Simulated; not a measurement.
# Calculated records

```
! title: Y2NF2 MXene monolayer in a perpendicular field
! method: plane-wave DFT, PBE-D3(BJ), built-in PAW (and 1 further level or step)
! program: unnamed code
! settings of one run: cutoff 420 eV, 18×18×1 k-mesh, smearing width 0.02585 eV, 1 layers, stack Y2NF2 MXene monolayer
! cost: 4 runs, 2.9 min in all on 2 threads of Intel Xeon at 2.60GHz (Ice Lake), shared host (the runs of this entry)
! notes: The program’s warnings: xc potential rough in thin density. The first relaxation ran with spin and lost its moment, and the later runs have none; other magnetic states were not tried. Spin-orbit coupling is left out. The MXene’s terminations sit over the metal atoms of its far layer; the site over carbon or nitrogen, which some compounds prefer, was not run.
! gap without field: none
! work function, upper face: 3.17 eV
! equivalent conductor thickness, atoms held: 5.26 Å
CELL_PARAMETERS angstrom
3.44153 0.00000 0.00000
-1.72077 2.98046 0.00000
0.00000 0.00000 23.17254
ATOMIC_POSITIONS crystal
F 0.33333 0.66667 0.38839
Y 0.66667 0.33333 0.44258
N 0.00000 0.00000 0.50000
Y 0.33333 0.66667 0.55742
F 0.66667 0.33333 0.61161
```

[Logs are printed without paths, hosts, clocks, repeated set-up lines and the standing remarks that a program may print on its own settings, such as how far it seeks lower states.]

[Hosts, paths, dates, database ids (printed as entryN), source tags and the programs' standing remarks are cut or masked in the printed files.]

[Maps of the electrostatic potential energy from the program leave out the sawtooth potential of an applied field or a dipole correction, so their vacuum need not be flat; planar profiles and work functions include it.]
